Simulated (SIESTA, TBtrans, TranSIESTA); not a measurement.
# Green-function transport: 13 atomic layers of GaAs(001), As-terminated, between Al(100) leads (relaxed at zero bias, lead layers held), part 3 of 3

How does 13 atomic layers of GaAs(001), As-terminated, between Al(100) leads (relaxed at zero bias, lead layers held) carry current as the voltage rises? The current runs along the third cell vector; the first and last atoms are layers of the leads.

SIESTA 5.4.2, TranSIESTA 5.4.2 and TBtrans 5.4.2; PBE, numerical atomic orbitals (DZP), PseudoDojo norm-conserving files converted to PSML; Green functions with half-infinite leads (the session's first sound run).

So far, conductance (G₀): step 5 (transmission at zero bias) 0.0222. Also open channels of the lead: step 5 3.17.

## (6) Self-consistent junction under bias

This step: PBE, numerical atomic orbitals (DZP), PseudoDojo norm-conserving files converted to PSML; open system by non-equilibrium Green functions (TranSIESTA 5.4.2).

The lower lead's level is set to +0.075 eV and the upper one's to -0.075 eV. The run starts from the density of the voltage before, since a large jump in bias often fails to converge.

Contents of DEV.fdf:

```
SystemLabel DEV
NumberOfAtoms 39
NumberOfSpecies 3
%block ChemicalSpeciesLabel
  1 13 Al
  2 33 As
  3 31 Ga
%endblock ChemicalSpeciesLabel
LatticeConstant 1.0 Ang
%block LatticeVectors
  4.040000 0.000000 0.000000
  0.000000 4.040000 0.000000
  0.000000 0.000000 44.466257
%endblock LatticeVectors
AtomicCoordinatesFormat Ang
%block AtomicCoordinatesAndAtomicSpecies
  0.000000 0.000000 1.010000 1
  2.020000 2.020000 1.010000 1
  2.020000 0.000000 3.030000 1
  0.000000 2.020000 3.030000 1
  0.000000 0.000000 5.050000 1
  2.020000 2.020000 5.050000 1
  2.020000 0.000000 7.070000 1
  0.000000 2.020000 7.070000 1
  -0.000000 -0.000000 8.938515 1
  2.020000 2.020000 9.010549 1
  2.020000 0.000000 10.807783 1
  0.000000 2.020000 10.975678 1
  -0.000000 -0.000000 12.644600 2
  2.020000 -0.000000 14.195878 3
  2.020000 2.020000 15.610583 2
  0.000000 2.020000 17.023805 3
  -0.000000 -0.000000 18.419844 2
  2.020000 0.000000 19.824467 3
  2.020000 2.020000 21.232034 2
  -0.000000 2.020000 22.635031 3
  -0.000000 0.000000 24.031983 2
  2.020000 0.000000 25.432941 3
  2.020000 2.020000 26.849425 2
  0.000000 2.020000 28.262971 3
  -0.000000 -0.000000 29.815402 2
  2.020000 0.000000 31.489554 1
  0.000000 2.020000 31.662479 1
  -0.000000 -0.000000 33.555769 1
  2.020000 2.020000 33.472514 1
  2.020000 0.000000 35.479304 1
  0.000000 2.020000 35.464987 1
  0.000000 0.000000 37.396257 1
  2.020000 2.020000 37.396257 1
  2.020000 0.000000 39.416257 1
  0.000000 2.020000 39.416257 1
  0.000000 0.000000 41.436257 1
  2.020000 2.020000 41.436257 1
  2.020000 0.000000 43.456257 1
  0.000000 2.020000 43.456257 1
%endblock AtomicCoordinatesAndAtomicSpecies
XC.Functional GGA
XC.Authors PBE
PAO.BasisSize DZP
PAO.EnergyShift 0.01 Ry
PAO.SplitNorm 0.15
Mesh.Cutoff 250 Ry
ElectronicTemperature 300 K
Spin non-polarized
MaxSCFIterations 120
SCF.MustConverge true
SCF.DM.Tolerance 0.002
SCF.H.Tolerance 0.03 eV
TS.SCF.DM.Tolerance 0.0001
TS.SCF.H.Tolerance 3.675e-04 Ry
SCF.Mixer.Method Pulay
SCF.Mixer.Weight 0.05
SCF.Mixer.History 4
WriteMullikenPop 1
%block kgrid.MonkhorstPack
  6 0 0 0.0
  0 6 0 0.0
  0 0 2 0.0
%endblock kgrid.MonkhorstPack
%block TS.Elecs
  Left
  Right
%endblock TS.Elecs
%block TS.Elec.Left
  HS ELEC.TSHS
  DM-init bulk
  chemical-potential Left
  semi-inf-direction -A3
  electrode-position 1
  bulk true
  Eta 0.0001 eV
  Out-of-core true
  tbt.Out-of-core false
%endblock TS.Elec.Left
%block TS.Elec.Right
  HS ELEC.TSHS
  DM-init bulk
  chemical-potential Right
  semi-inf-direction +A3
  electrode-position end -1
  bulk true
  Eta 0.0001 eV
  Out-of-core true
  tbt.Out-of-core false
%endblock TS.Elec.Right
%block TS.ChemPots
  Left
  Right
%endblock TS.ChemPots
%block TS.ChemPot.Left
  mu V/2
  contour.eq
    begin
      C-Left
      T-Left
    end
%endblock TS.ChemPot.Left
%block TS.Contour.C-Left
  part circle
  from -60.0 eV + V/2 to -10 kT + V/2
  points 40
  method g-legendre
%endblock TS.Contour.C-Left
%block TS.Contour.T-Left
  part tail
  from prev to inf
  points 10
  method g-fermi
%endblock TS.Contour.T-Left
%block TS.ChemPot.Right
  mu -V/2
  contour.eq
    begin
      C-Right
      T-Right
    end
%endblock TS.ChemPot.Right
%block TS.Contour.C-Right
  part circle
  from -60.0 eV - V/2 to -10 kT - V/2
  points 40
  method g-legendre
%endblock TS.Contour.C-Right
%block TS.Contour.T-Right
  part tail
  from prev to inf
  points 10
  method g-fermi
%endblock TS.Contour.T-Right
TS.Elecs.Neglect.Principal true
TS.Contours.Eq.Pole 2.5 eV
%block TS.Contours.nEq
  neq
%endblock TS.Contours.nEq
%block TS.Contour.nEq.neq
  part line
  from -|V|/2 - 5 kT to |V|/2 + 5 kT
  delta 0.02 eV
  method mid-rule
%endblock TS.Contour.nEq.neq
Diag.ParallelOverK true
SaveElectrostaticPotential true
DM.UseSaveDM true
SolutionMethod transiesta
TS.Voltage 0.15 eV
TS.SCF.dQ.Converge false
TS.Contours.nEq.Eta 0.005 eV
```

Run with:

```bash
$ OMP_NUM_THREADS=1 mpirun -n 4 siesta DEV.fdf > main.scf0.15.out
```

Log:

```text
[set-up: chosen lines alone; mixer, timer, moment and ruler lines and repeats of a warning are left out throughout]
                           *  WELCOME TO SIESTA  *
reinit: Reading from file DEV.fdf
reinit: System Label: DEV
Semicore shell(s) with 10 electrons included in the valence for As
Semicore shell(s) with 10 electrons included in the valence for Ga
# WARNING: This information might be incomplete!
siesta: System type = bulk
initatomlists: Number of atoms, orbitals, and projectors:     39   572   702
redata: Spin configuration                          = none
redata: Mesh Cutoff                                 =   250.0000 Ry
redata: Max. number of SCF Iter                     =      120
Total number of electrons:   261.000000
siesta: k-grid: Number of k-points = 46
Electrode: Left has very few k-points in the semi-infinite direction, at least 20 is recommended.
ts: Voltage                                         =    0.1500 Volts
ts: Electronic temperature                          =  300.000000 K
ts: Solution method                                 =    BTD
ts:           >> Electrodes <<
ts: >> Left
ts:   Semi-infinite direction for electrode         = negative wrt. E3
ts:   Chemical shift                                =    0.075000 eV
ts:   Electronic temperature                        =  300.000000 K
ts:   Bulk H, S in electrode region                 =    T
ts: >> Right
ts:   Semi-infinite direction for electrode         = positive wrt. E3
ts:   Chemical shift                                =   -0.075000 eV
ts:   Electronic temperature                        =  300.000000 K
ts:   Bulk H, S in electrode region                 =    T
ts:            >> Residual contour <<
ts:    Number of poles                              =   16
ts:    Number of poles                              =   16
ts:          >> Equilibrium contour <<
ts:         >> non-Equilibrium contour <<
 Left principal cell is perfect!
 Right principal cell is perfect!
Attempting to read DM, EDM from TSDE file... Succeeded...
                     *  WELCOME TO TRANSIESTA  *
InitMesh: MESH = 40 x 40 x 432 = 691200
InitMesh: Mesh cutoff (required, used) =   250.000   260.861 Ry
[...]
transiesta: Charge distribution, target =    261.00000
Total charge                  [Q]  :    260.97808
Device                        [D]  :    211.22618
Left                          [E1] :    21.60762
Left                 / device [C1] :     1.99854
Right                         [E2] :    21.60762
Right                / device [C2] :     2.14574
Other                         [O]  :      2.39238
Excess charge                [dQ]  : -2.19177E-02
ts-q:         D        E1        C1        E2        C2         dQ
ts-q:   211.238    21.608     2.272    21.608     1.511 -0.372E+00
[...]
iscf     Eharris(eV)        E_KS(eV)     FreeEng(eV)     dDmax    Ef(eV) dHmax(eV)
ts-scf:    1   -34767.567693   -34809.941126   -34809.941126  0.136759 -4.885689 31.885575
ts-q:   435.238    21.608  -438.485    21.608     2.860 -0.216E+03
ts-scf:    2  2341653.601365   834891.773932   834891.773932972.556374 -4.885689**********
[... further lines left out ...]
ts-scf:  118   -16230.045574   -33798.452631   -33798.452631527.436214 -4.885689251.132894
ts-q:   228.566    21.608     2.470    21.608     2.810  0.185E+02
ts-scf:  119   -33502.663115   -33610.572131   -33610.572131  7.392639 -4.885689283.507999
ts-q:   219.244    21.608     1.871    21.608     2.626  0.835E+01
ts-scf:  120   -33902.608964   -34282.823347   -34282.823347  9.064867 -4.885689209.366365
SCF_NOT_CONV: SCF did not converge in maximum number of steps (required).
[...]
Stopping Program from Node:    2
```

Wall time 55 min (4 MPI ranks of Arm Neoverse V1, shared host); peak memory 1.5 GiB.

No converged result was reached; the numbers in the log don't describe the system.

Under bias the cycle did not settle; smaller steps in voltage or gentler mixing are the usual cure. The sweep ends here.

## (7) What came out

* conductance, first run: 0.0222 G₀
* largest force component left on a free atom in the relaxation shown, at its settings: 0.0741 eV/Å

In words: The zero-bias conductance is 0.0222 G0; for this first case no current-voltage curve was obtained, because fewer than two biased runs ended. The junction passes 0.69 % of what the lead's channels allow. In the case first run T(E) doesn't run one way near the Fermi level; it lies from 0.020 to 0.030 within 0.08 eV. The transverse mesh and the energy step were not refined, so the conductance is not shown to be converged. TranSIESTA warns that the electrodes have fewer than the 20 k-points along the current that it recommends. The barrier is strained to the lead's lattice, with one termination and registry; semilocal functionals give it too small a gap.

[Logs are printed without paths, hosts, clocks, repeated set-up lines and the standing remarks that a program may print on its own settings, such as how far it seeks lower states.]

[Hosts, paths, dates, database ids (printed as entryN), source tags and the programs' standing remarks are cut or masked in the printed files.]

[The hand estimate by Mott's formula is printed only where it lies within 25 % of the full integral.]
